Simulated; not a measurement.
Computed results, one entry a study.

```
! title: Electron–phonon scattering in Os-Cu-Os stack of (111) layers
! method: DFT PBE, scalar-relativistic, plane waves, PAW
! program: unnamed code
! settings of one run: cutoff 420 eV, 18×18×1 k-mesh, Methfessel-Paxton occupations, smearing width 0.2 eV, 24×24×1 scattering mesh, 6×6×1 q-mesh
! cost: 10 runs, 47 min in all on 4 threads of Arm Neoverse V2, shared host (the runs of this entry)
! notes: In doubt: the program doubts the meshes or the phonons of the coupling sums (in some of the runs), which bears on λ, Tc and transport values. Values taken over the cell’s volume include its vacuum. The program’s warnings: eigensolver not converged and symmetry narrowed by fft grid. No spin–orbit coupling, which matters for Os. The structure is a hand-built model. The imaginary mode of the coarsest meshes is gone at the same wavevector on the finer ones. By the run’s own test, which takes the component that moves most, the resistivity at 300 K moves by 8 % between its two finest scattering meshes, so it is not converged. [rest of the remark cut]
! run: PBE, q 6×6×1, k 18×18×1, scattering 24×24×1
! coupling constant λ: 1.03
! log mean phonon energy ħω_log: 9.02 meV
! states at the Fermi level: 2.10 states/eV/spin/cell
! sheet resistance at 300 K: 186 Ω per square
! change between its two finest scattering meshes: λ 6 %, resistivity at 300 K 8 %
! time of that run: 31 min
CELL_PARAMETERS angstrom
2.61161 0.00000 0.00000
-1.30581 2.26172 0.00000
0.00000 0.00000 32.13694
ATOMIC_POSITIONS crystal
Os 0.00000 0.00000 0.16796
Cu 0.33333 0.66667 0.23600
Os 0.66667 0.33333 0.30403
```

[Logs are printed without paths, hosts, clocks, repeated set-up lines and the standing remarks that a program may print on its own settings, such as how far it seeks lower states.]

[Hosts, paths, dates, database ids (printed as entryN), source tags and the programs' standing remarks are cut or masked in the printed files.]
